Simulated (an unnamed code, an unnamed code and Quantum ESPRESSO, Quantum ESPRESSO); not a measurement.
**Computing U for Co in SrCoO2 in a distorted infinite layer structure**

Linear response gives U from how a shell's filling answers a small shift of its potential. The runs below do this for SrCoO2 in a distorted infinite layer structure.

Method: functionals named at each step; plane waves, U on orthogonalised atomic orbitals unless named otherwise, collinear spin, no spin–orbit coupling, in the unnamed code and Quantum ESPRESSO 7.5.

## (1) The starting structure

The structure is orthorhombic, space group Cmmm (No. 65). The conventional cell has a = 5.627 Å, b = 5.728 Å, c = 3.469 Å, α = 90.00°, β = 90.00°, γ = 90.00°. Nearest to Sr lie 8 O at 2.65 Å. Nearest to Co lie 4 O at 2.01 Å. Nearest to O lie 2 Co at 2.01 Å and 4 Sr at 2.65 Å. infinite layer prototype, lattice guessed from radii. Farther neighbours and most contacts between anions are not listed.

This cell was built for the study (infinite layer prototype, lattice guessed from radii), not taken from an experiment; the compound need not form in this structure.

The cell was relaxed beforehand in the unnamed code under PBE with U = 3.15 eV on Co d, ortho-atomic projectors, from parallel moments.

## (2) The reference order

The response depends on the magnetic state, so a state is chosen first, with a typed U.

One start converged, under PBE with U = 3.32 eV on Co d, ortho-atomic projectors, Quantum ESPRESSO with GBRV potentials.

pw.in

```
&control
  calculation = 'scf'
  prefix = 'pw'
  outdir = './tmp/'
  pseudo_dir = './pseudo/'
  verbosity = 'low'
/
&system
  ibrav = 0
  nat = 4
  ntyp = 3
  ecutwfc = 45
  ecutrho = 360
  nbnd = 30
  occupations = 'smearing'
  smearing = 'fd'
  degauss = 0.00367493
  nspin = 2
  starting_magnetization(1) = 0.1765
/
&electrons
  conv_thr = 1.0e-08
  electron_maxstep = 120
  mixing_beta = 0.3
  mixing_mode = 'plain'
/
ATOMIC_SPECIES
  Co 58.9332 Co.upf
  Sr 87.6200 Sr.upf
  O 15.9990 O.upf
CELL_PARAMETERS angstrom
  4.01462587 0.03588583 0.00000000
  0.03588583 4.01462587 0.00000000
  0.00000000 0.00000000 3.46873511
ATOMIC_POSITIONS crystal
  Co 0.00000000 0.00000000 0.00000000
  Sr 0.50000000 0.50000000 0.50000000
  O 0.50000000 0.00000000 0.00000000
  O 0.00000000 0.50000000 0.00000000
K_POINTS automatic
  6 6 7 0 0 0
HUBBARD {ortho-atomic}
U Co-3d 3.32
```

Launch:

```console
> OMP_NUM_THREADS=1 mpirun -n 4 pw.x -nk 4 -in pw.in > pw.out
```

The log of the run:

```text
Program PWSCF v.7.5 starts
[...]
unit-cell volume          =     377.2447 (a.u.)^3
     number of atoms/cell      =            4
[...]
number of electrons       =        39.00
     number of Kohn-Sham states=           30
     kinetic-energy cutoff     =      45.0000  Ry
     charge density cutoff     =     360.0000  Ry
     scf convergence threshold =      1.0E-08
[...]
Exchange-correlation= SLA  PW   PBE  PBE
[...]
Hubbard projectors: ortho-atomic
     Hubbard parameters of DFT+U (Dudarev formulation) in eV:
[...]
atomic species   magnetization
[...]
8 Sym. Ops., with inversion, found
[...]
number of k points=    52  Fermi-Dirac smearing, width (Ry)=  0.0037
[...]
Number of occupied Hubbard levels =    7.0000
     Atomic wfc used for Hubbard projectors are orthogonalized
[...]
iteration #  1     ecut=    45.00 Ry     beta= 0.30
[...]
Number of occupied Hubbard levels =    5.3182
[...]
total energy              =    -431.77269645 Ry
     estimated scf accuracy    <       5.06546259 Ry
     total magnetization       =     4.34 Bohr mag/cell
     absolute magnetization    =     4.39 Bohr mag/cell
     iteration #  2     ecut=    45.00 Ry     beta= 0.30
[...]
total energy              =    -432.23383509 Ry
     estimated scf accuracy    <       9.05123409 Ry
[...]
atom   3 (R=0.206)  charge=  5.4533  magn=  0.1296
     atom   4 (R=0.206)  charge=  5.4533  magn=  0.1296
     End of self-consistent calculation
     =================== HUBBARD OCCUPATIONS ===================
     ------------------------ ATOM    1 ------------------------
     Tr[ns(  1)] (up, down, total) =   4.84866  2.51204  7.36070
     Atomic magnetic moment for atom   1 =   2.33662
     SPIN  1
     eigenvalues:
       0.923  0.946  0.991  0.992  0.997
     eigenvectors (columns):
       0.000  1.000  0.000  0.000 -0.018
       0.000  0.000  0.707 -0.707 -0.000
[...]
occupation matrix ns (before diag.):
[...]
SPIN  2
     eigenvalues:
[...]
eigenvectors (columns):
[...]
occupation matrix ns (before diag.):
[...]
0.000  0.000  0.000  0.211 -0.000
       0.015  0.000  0.000 -0.000  0.093
     Number of occupied Hubbard levels =    7.3607
     Number of k-points >= 100: set verbosity='high' to print the bands.
     the Fermi energy is    10.2135 ev
!    total energy              =    -433.32185202 Ry
     estimated scf accuracy    <          1.7E-09 Ry
     smearing contrib. (-TS)   =      -0.00114223 Ry
     internal energy E=F+TS    =    -433.32070980 Ry
     The total energy is F=E-TS. E is the sum of the following terms:
     one-electron contribution =    -263.05911035 Ry
     hartree contribution      =     151.10690302 Ry
     xc contribution           =     -65.62968943 Ry
     ewald contribution        =    -255.85458059 Ry
     Hubbard energy            =       0.11576756 Ry
     total magnetization       =     2.56 Bohr mag/cell
     absolute magnetization    =     2.78 Bohr mag/cell
     convergence has been achieved in  22 iterations
=------------------------------------------------------------------------------=
   JOB DONE.
=------------------------------------------------------------------------------=
```

Elapsed: 43 s, on 4 MPI ranks of Arm Neoverse V2, shared host; peak memory 0.53 GiB; 2.9 min of CPU time.

Spin moment in the sphere by atom:

| atom | spin moment in the sphere (μB) |
| --- | --- |
| Sr1 | -0.01 |
| Co2 | 2.24 |
| O3 | 0.13 |
| O4 | 0.13 |

## (3) Reference state for the response (PBE, q = 0 alone, QE, GBRV)

The response needs a tightly converged ground state with the Hubbard machinery on and a vanishing or chosen U.

The potential files are GBRV's for PBE; pw.x takes the functional from them. The tables below number the atoms in the order of the source structure, while pw.in lists the atoms with a U first.

Changes to pw.in since step 2:

```diff
@@ -14,2 +14,3 @@
   nbnd = 30
+  force_symmorphic = .true.
   occupations = 'smearing'
@@ -18,6 +19,6 @@
   nspin = 2
-  starting_magnetization(1) = 0.1765
+  starting_magnetization(1) = 0.1471
 /
 &electrons
-  conv_thr = 1.0e-08
+  conv_thr = 1.0e-11
   electron_maxstep = 120
@@ -40,4 +41,4 @@
 K_POINTS automatic
-  6 6 7 0 0 0
+  4 4 5 0 0 0
 HUBBARD {ortho-atomic}
-U Co-3d 3.32
+U Co-3d 1e-08
```

The log of the run:

```text
[banner, memory and clock lines left out]
Program PWSCF v.7.5 starts
[...]
unit-cell volume          =     377.2447 (a.u.)^3
     number of atoms/cell      =            4
[...]
number of electrons       =        39.00
     number of Kohn-Sham states=           30
     kinetic-energy cutoff     =      45.0000  Ry
     charge density cutoff     =     360.0000  Ry
     scf convergence threshold =      1.0E-11
[...]
Exchange-correlation= SLA  PW   PBE  PBE
[...]
Hubbard projectors: ortho-atomic
     Hubbard parameters of DFT+U (Dudarev formulation) in eV:
[...]
atomic species   magnetization
[...]
8 Sym. Ops., with inversion, found
[...]
number of k points=    21  Fermi-Dirac smearing, width (Ry)=  0.0037
[...]
Number of occupied Hubbard levels =    7.0000
     Atomic wfc used for Hubbard projectors are orthogonalized
[...]
iteration #  1     ecut=    45.00 Ry     beta= 0.30
[...]
Number of occupied Hubbard levels =    5.2932
[...]
total energy              =    -431.58234578 Ry
     estimated scf accuracy    <       5.61747876 Ry
     total magnetization       =     2.96 Bohr mag/cell
     absolute magnetization    =     3.09 Bohr mag/cell
     iteration #  2     ecut=    45.00 Ry     beta= 0.30
[...]
total energy              =    -432.52836753 Ry
     estimated scf accuracy    <      10.12009048 Ry
[...]
k =-0.0022 0.2500 0.0000 (  1915 PWs)   bands (ev):
[...]
k =-0.0022 0.2500 0.2315 (  1918 PWs)   bands (ev):
[...]
k =-0.0022 0.2500 0.4630 (  1929 PWs)   bands (ev):
[...]
k = 0.2478 0.2478 0.2315 (  1920 PWs)   bands (ev):
[...]
k = 0.2478 0.2478 0.4630 (  1931 PWs)   bands (ev):
[...]
k = 0.2523-0.2523 0.2315 (  1928 PWs)   bands (ev):
[...]
k = 0.2523-0.2523 0.4630 (  1925 PWs)   bands (ev):
[...]
k =-0.4956-0.4956 0.0000 (  1924 PWs)   bands (ev):
[...]
k =-0.4956-0.4956 0.2315 (  1930 PWs)   bands (ev):
[...]
17.2264  19.1017  19.4688  19.5458  20.4819  20.9590
          k =-0.4956-0.4956 0.4630 (  1940 PWs)   bands (ev):
[...]
-5.6668  -5.6594   4.0041   5.5363   6.0467   6.7641   6.8137   8.8776
     9.8712  10.7073  10.7695  10.8040  11.6064  13.5005  16.3242  16.5097
    18.5354  18.7345  20.5937  20.7331  20.8899  21.0221
     the Fermi energy is    10.2546 ev
!    total energy              =    -433.45516663 Ry
     estimated scf accuracy    <          5.4E-12 Ry
     smearing contrib. (-TS)   =      -0.00313867 Ry
     internal energy E=F+TS    =    -433.45202795 Ry
     The total energy is F=E-TS. E is the sum of the following terms:
     one-electron contribution =    -262.96499175 Ry
     hartree contribution      =     150.90222142 Ry
     xc contribution           =     -65.53467703 Ry
     ewald contribution        =    -255.85458059 Ry
     Hubbard energy            =       0.00000000 Ry
     total magnetization       =     2.21 Bohr mag/cell
     absolute magnetization    =     2.43 Bohr mag/cell
     convergence has been achieved in  28 iterations
```

Run time: 29 s. Hardware: 4 MPI ranks; peak memory 0.46 GiB; 1.9 min of CPU time.

Read from the output:

```
magnetization  : 2.21 μB
final state    : ferromagnetic
largest moment : 1.918 μB
```

## (4) PBE, q = 0 alone, QE, GBRV

The cheapest recipe shifts the site in the one cell. hp.x does this by perturbation theory on a saved ground state with a vanishing U.

hp.in

```
&inputhp
  prefix = 'pw'
  outdir = './tmp/'
  nq1 = 1, nq2 = 1, nq3 = 1
  conv_thr_chi = 1.0e-06
  iverbosity = 2
/
```

Launch:

```console
> OMP_NUM_THREADS=1 mpirun -n 4 hp.x -nk 4 -in hp.in > hp.out
```

The log of the run:

```text
[banner, memory and clock lines left out]
Program HP v.7.5 starts
[...]
Calculation of Hubbard parameters using the HP code based on DFPT
[...]
Exchange-correlation= PBE
[...]
unit-cell volume          =      377.2447 (a.u.)^3
     number of atoms/cell      =             4
[...]
Input Hubbard parameters (in eV):
[...]
The grid of q-points ( 1, 1, 1)  (  1 q-points ) :
[...]
Calculation for q #   1 = (   0.0000000   0.0000000   0.0000000 )
[...]
G cutoff =  524.8864  (  43483 G-vectors)     FFT grid: ( 45, 45, 40)
     G cutoff =  262.4432  (  15383 G-vectors)  smooth grid: ( 36, 36, 27)
[...]
Atomic wfc used for the projector on the Hubbard manifold are orthogonalized
[...]
atom #  1   q point #   1   iter #   1
[...]
chi:   1  -0.4273409775
[...]
atom #  1   q point #   1   iter #   2
[...]
chi:   1   0.3180916422   residue:    0.7454326197
[...]
atom #  1   q point #   1   iter #   3
[...]
chi:   1  -0.1696151527   residue:    0.4877067949
[...]
atom #  1   q point #   1   iter #   4
[...]
chi:   1  -0.1660414598   residue:    0.0035736929
[...]
atom #  1   q point #   1   iter #   5
[...]
chi:   1  -0.1718228216   residue:    0.0057813618
[...]
atom #  1   q point #   1   iter #   6
[...]
chi:   1  -0.1933810298   residue:    0.0215582081
[...]
chi:   1  -0.2493896399   residue:    0.0560086102
[...]
atom #  1   q point #   1   iter #  25
[...]
chi:   1  -0.3436824431   residue:    0.0000090996
[...]
atom #  1   q point #   1   iter #  26
[...]
chi:   1  -0.3436860117   residue:    0.0000035686
[...]
atom #  1   q point #   1   iter #  27
[...]
chi:   1  -0.3436864292   residue:    0.0000004175
[...]
CONVERGENCE HAS BEEN REACHED
[...]
q #   1 =  0.000000000   0.000000000   0.000000000
     Post-processing calculation of Hubbard parameters ...
[...]
```

It took 1.8 min on 4 MPI ranks; peak memory 0.47 GiB.

The response of each shell:

| site | electrons | χ₀ (1/eV) | χ (1/eV) | U (eV) |
| --- | --- | --- | --- | --- |
| Co (site 1 of hp.x) | 7.406 | -0.4273 | -0.3437 | 0.57 |

For Co the on-site elements alone give 1/χ₀ − 1/χ = 0.57 eV, and the program reports 0.57 eV from the full matrices.

Hubbard_parameters.dat:

```text
=-------------------------------------------------------------------------------=

                                 Hubbard U parameters:

       site n.  type  label  spin  new_type  new_label  manifold  Hubbard U (eV)
         1        1   Co       1      1         Co         3d       0.5696

  =-------------------------------------------------------------------------------=

          chi0 matrix :
   -0.427341

          chi matrix :
   -0.343686

        chi0^{-1} matrix :
   -2.340052

        chi^{-1} matrix :
   -2.909629

         Hubbard matrix :
    0.569577
```

U on Co is 0.57 eV. All images of the site are shifted together here, so the value is not converged.

The response is measured on a state that is ferromagnetic, 1.9 μB.

## (5) SCF at the computed U (PBE+U (0.57 eV, computed), QE, GBRV)

A last run at the computed value shows what it does to the state.

Changes to pw.in since step 3:

```diff
@@ -14,3 +14,2 @@
   nbnd = 30
-  force_symmorphic = .true.
   occupations = 'smearing'
@@ -22,3 +21,3 @@
 &electrons
-  conv_thr = 1.0e-11
+  conv_thr = 1.0e-08
   electron_maxstep = 120
@@ -43,2 +42,2 @@
 HUBBARD {ortho-atomic}
-U Co-3d 1e-08
+U Co-3d 0.57
```

Launch:

```console
> OMP_NUM_THREADS=1 mpirun -n 4 pw.x -nk 4 -in pw.in > pw.out
```

The log of the run:

```text
[banner, memory and clock lines left out]
Program PWSCF v.7.5 starts
[...]
unit-cell volume          =     377.2447 (a.u.)^3
     number of atoms/cell      =            4
[...]
number of electrons       =        39.00
     number of Kohn-Sham states=           30
     kinetic-energy cutoff     =      45.0000  Ry
     charge density cutoff     =     360.0000  Ry
     scf convergence threshold =      1.0E-08
[...]
estimated scf accuracy    <       0.00000400 Ry
     total magnetization       =     2.37 Bohr mag/cell
     absolute magnetization    =     2.60 Bohr mag/cell
     iteration #120     ecut=    45.00 Ry     beta= 0.30
[...]
total energy              =    -433.42630298 Ry
     estimated scf accuracy    <       0.00000347 Ry
     total magnetization       =     2.37 Bohr mag/cell
     absolute magnetization    =     2.60 Bohr mag/cell
     End of self-consistent calculation
     convergence NOT achieved after 120 iterations: stopping
```

It took 2 min on 4 MPI ranks; peak memory 0.46 GiB.

The run stopped without converging, so none of its numbers is a property of the system.

## (6) Reference state for the response (PBE, q-mesh 2×2×2, QE, PseudoDojo)

The response needs a tightly converged ground state with the Hubbard machinery on and a vanishing or chosen U.

The potential files are PseudoDojo's for PBE; pw.x takes the functional from them. The tables below number the atoms in the order of the source structure, while pw.in lists the atoms with a U first.

Changes to pw.in since step 5:

```diff
@@ -11,5 +11,6 @@
   ntyp = 3
-  ecutwfc = 45
-  ecutrho = 360
+  ecutwfc = 84.0001
+  ecutrho = 336
   nbnd = 30
+  force_symmorphic = .true.
   occupations = 'smearing'
@@ -21,3 +22,3 @@
 &electrons
-  conv_thr = 1.0e-08
+  conv_thr = 1.0e-11
   electron_maxstep = 120
@@ -40,4 +41,4 @@
 K_POINTS automatic
-  4 4 5 0 0 0
+  4 4 6 0 0 0
 HUBBARD {ortho-atomic}
-U Co-3d 0.57
+U Co-3d 1e-08
```

The log of the run:

```text
[banner, memory and clock lines left out]
Program PWSCF v.7.5 starts
[...]
Message from routine set_cutoff:
     ecutrho < 4*ecutwfc, are you sure?
[...]
unit-cell volume          =     377.2447 (a.u.)^3
     number of atoms/cell      =            4
[...]
number of electrons       =        39.00
     number of Kohn-Sham states=           30
[...]
The total energy is F=E-TS. E is the sum of the following terms:
     one-electron contribution =    -232.47370080 Ry
     hartree contribution      =     136.97321032 Ry
     xc contribution           =     -89.52530715 Ry
     ewald contribution        =    -255.85458059 Ry
     Hubbard energy            =       0.00000000 Ry
     total magnetization       =     2.33 Bohr mag/cell
     absolute magnetization    =     2.52 Bohr mag/cell
     convergence has been achieved in  26 iterations
[key lines of the parts left out:]
!    total energy              =    -440.88304644 Ry
the Fermi energy is    10.3687 ev
```

Wall time 61 s (4 MPI ranks); peak memory 0.5 GiB.

This step gave:

```
magnetization  : 2.33 μB
final state    : ferromagnetic
largest moment : 1.984 μB
```

## (7) PBE, q-mesh 2×2×2, QE, PseudoDojo

Another set of potentials brings other atomic orbitals, on which U is defined. hp.x does this by perturbation theory on a saved ground state with a vanishing U.

hp.in

```
&inputhp
  prefix = 'pw'
  outdir = './tmp/'
  nq1 = 2, nq2 = 2, nq3 = 2
  conv_thr_chi = 1.0e-06
  iverbosity = 2
/
```

Launch:

```console
> OMP_NUM_THREADS=1 mpirun -n 4 hp.x -nk 4 -in hp.in > hp.out
```

The log of the run:

```text
Program HP v.7.5 starts
[...]
Calculation of Hubbard parameters using the HP code based on DFPT
[...]
Exchange-correlation= PBE
[...]
unit-cell volume          =      377.2447 (a.u.)^3
     number of atoms/cell      =             4
[...]
Input Hubbard parameters (in eV):
[...]
The grid of q-points ( 2, 2, 2)  (  6 q-points ) :
[...]
Calculation for q #   1 = (   0.0000000   0.0000000   0.0000000 )
[...]
G cutoff =  489.8940  (  39227 G-vectors)     FFT grid: ( 45, 45, 40)
[...]
Atomic wfc used for the projector on the Hubbard manifold are orthogonalized
[...]
atom #  1   q point #   1   iter #   1
[...]
chi:   1  -0.3511285925
[...]
atom #  1   q point #   1   iter #   2
[...]
chi:   1   0.1232455726   residue:    0.4743741652
[...]
atom #  1   q point #   1   iter #   3
[...]
chi:   1  -0.1377322990   residue:    0.2609778716
[...]
chi:   1  -0.1329093433   residue:    0.0048229557
[...]
CONVERGENCE HAS BEEN REACHED
[...]
Calculation for q #   2 = (   0.0000000   0.0000000  -0.5787104 )
[...]
unit-cell volume          =     377.2447 (a.u.)^3
     number of atoms/cell      =            4
[...]
number of electrons       =        39.00
     number of Kohn-Sham states=           30
     kinetic-energy cutoff     =      84.0001  Ry
[...]
8 Sym. Ops., with inversion, found
[...]
number of k points=    56  Fermi-Dirac smearing, width (Ry)=  0.0037
[...]
Number of occupied Hubbard levels =    7.4950
     Atomic wfc used for Hubbard projectors are orthogonalized
[...]
G cutoff =  489.8940  (  39227 G-vectors)     FFT grid: ( 45, 45, 40)
[...]
Atomic wfc used for the projector on the Hubbard manifold are orthogonalized
[...]
chi:   1  -3.1235842161
[...]
CONVERGENCE HAS BEEN REACHED
[...]
Calculation for q #   4 = (   0.0044699  -0.5000599  -0.5787104 )
[...]
unit-cell volume          =     377.2447 (a.u.)^3
     number of atoms/cell      =            4
[...]
number of electrons       =        39.00
     number of Kohn-Sham states=           30
     kinetic-energy cutoff     =      84.0001  Ry
     charge density cutoff     =     336.0000  Ry
     Exchange-correlation= PBE
[...]
Hubbard projectors: ortho-atomic
     Hubbard parameters of DFT+U (Dudarev formulation) in eV:
[...]
atomic species   magnetization
[...]
8 Sym. Ops., with inversion, found
[...]
number of k points=    80  Fermi-Dirac smearing, width (Ry)=  0.0037
[...]
Number of occupied Hubbard levels =    7.4950
     Atomic wfc used for Hubbard projectors are orthogonalized
[...]
G cutoff =  489.8940  (  39227 G-vectors)     FFT grid: ( 45, 45, 40)
[...]
Atomic wfc used for the projector on the Hubbard manifold are orthogonalized
[...]
chi:   1  -4.1357973232
[...]
chi:   1  -0.2026162609   residue:    0.0000982776
[...]
atom #  1   q point #   4   iter #  25
      chi:   1  -0.2025459981   residue:    0.0000702628
[...]
atom #  1   q point #   4   iter #  26
```

The job ended after 19 min (4 MPI ranks; peak memory 0.5 GiB).

The run was stopped unfinished when the time set aside for it ran out, so what it printed is not taken as a result.

(Part 1 of 2 ends here.)

[Logs and program files are shortened in this print: banners, set-up blocks, solver, clock and traceback lines can be left out without a mark of their own.]

[Logs are printed without paths, hosts, clocks, repeated set-up lines and the standing remarks that a program may print on its own settings, such as how far it seeks lower states.]

[Hosts, paths, dates, database ids (printed as entryN), source tags and the programs' standing remarks are cut or masked in the printed files.]

[Where a cell is said to come from a database of computed structures, the database is the Materials Project.]
